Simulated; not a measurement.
```cif
data_ta2s2n
_symmetry_space_group_name_H-M 'P 1'
_symmetry_Int_Tables_number 1
_cell_length_a 3.2814
_cell_length_b 3.2814
_cell_length_c 59.0937
_cell_angle_alpha 90.000
_cell_angle_beta 90.000
_cell_angle_gamma 120.000
_cell_volume 551.04
loop_
_atom_site_label
_atom_site_type_symbol
_atom_site_fract_x
_atom_site_fract_y
_atom_site_fract_z
_atom_site_occupancy
S1 S 0.33333 0.66667 0.38329 1
Ta2 Ta 0.66667 0.33333 0.41022 1
N3 N 0.00000 0.00000 0.42947 1
Ta4 Ta 0.33333 0.66667 0.44875 1
S5 S 0.66667 0.33333 0.47559 1
S6 S 0.33333 0.66667 0.52441 1
Ta7 Ta 0.66667 0.33333 0.55125 1
N8 N 0.00000 0.00000 0.57053 1
Ta9 Ta 0.33333 0.66667 0.58978 1
S10 S 0.66667 0.33333 0.61671 1
_calc_subject 'The Ta2NS2 MXene bilayer (AA) between two gates'
_calc_method 'plane-wave DFT, PBE-D3(BJ), built-in PAW (and 2 further levels or steps)'
_calc_program 'unnamed code'
_calc_settings_of_one_run 'cutoff 420 eV, 30×30×1 k-mesh, Fermi-Dirac occupations, smearing width 0.05 eV, 2 layers, stack Ta2NS2 MXene bilayer (AA), gates two, opposite, displacement field 0, PAW set soft 2, distance from the layer to a gate 5 Å'
_calc_cost '8 runs, 24 min in all on 4 threads of Arm Neoverse V1, shared host (the runs of this entry)'
_calc_notes 'The program’s warnings: xc potential rough in thin density. The first relaxation ran with spin and lost its moment, and the later runs have none; other magnetic states were not tried. Spin-orbit coupling is left out, which matters for the bands of elements this heavy. The MXene’s terminations sit over the metal atoms of its far layer; the site over carbon or nitrogen, which some compounds prefer, was not run.'
_calc_gap_with_uncharged_gates 'none'
_calc_electrostatic_distance_between_the_gates '8.18 Å'
_calc_geometric_distance_between_the_gates '23.8 Å'
_calc_gap_at_4p34_v_nm 'none'
```

[Logs are printed without paths, hosts, clocks, repeated set-up lines and the standing remarks that a program may print on its own settings, such as how far it seeks lower states.]

[Hosts, paths, dates, database ids (printed as entryN), source tags and the programs' standing remarks are cut or masked in the printed files.]

[Maps of the electrostatic potential energy from the program leave out the sawtooth potential of an applied field or a dipole correction, so their vacuum need not be flat; planar profiles and work functions include it.]
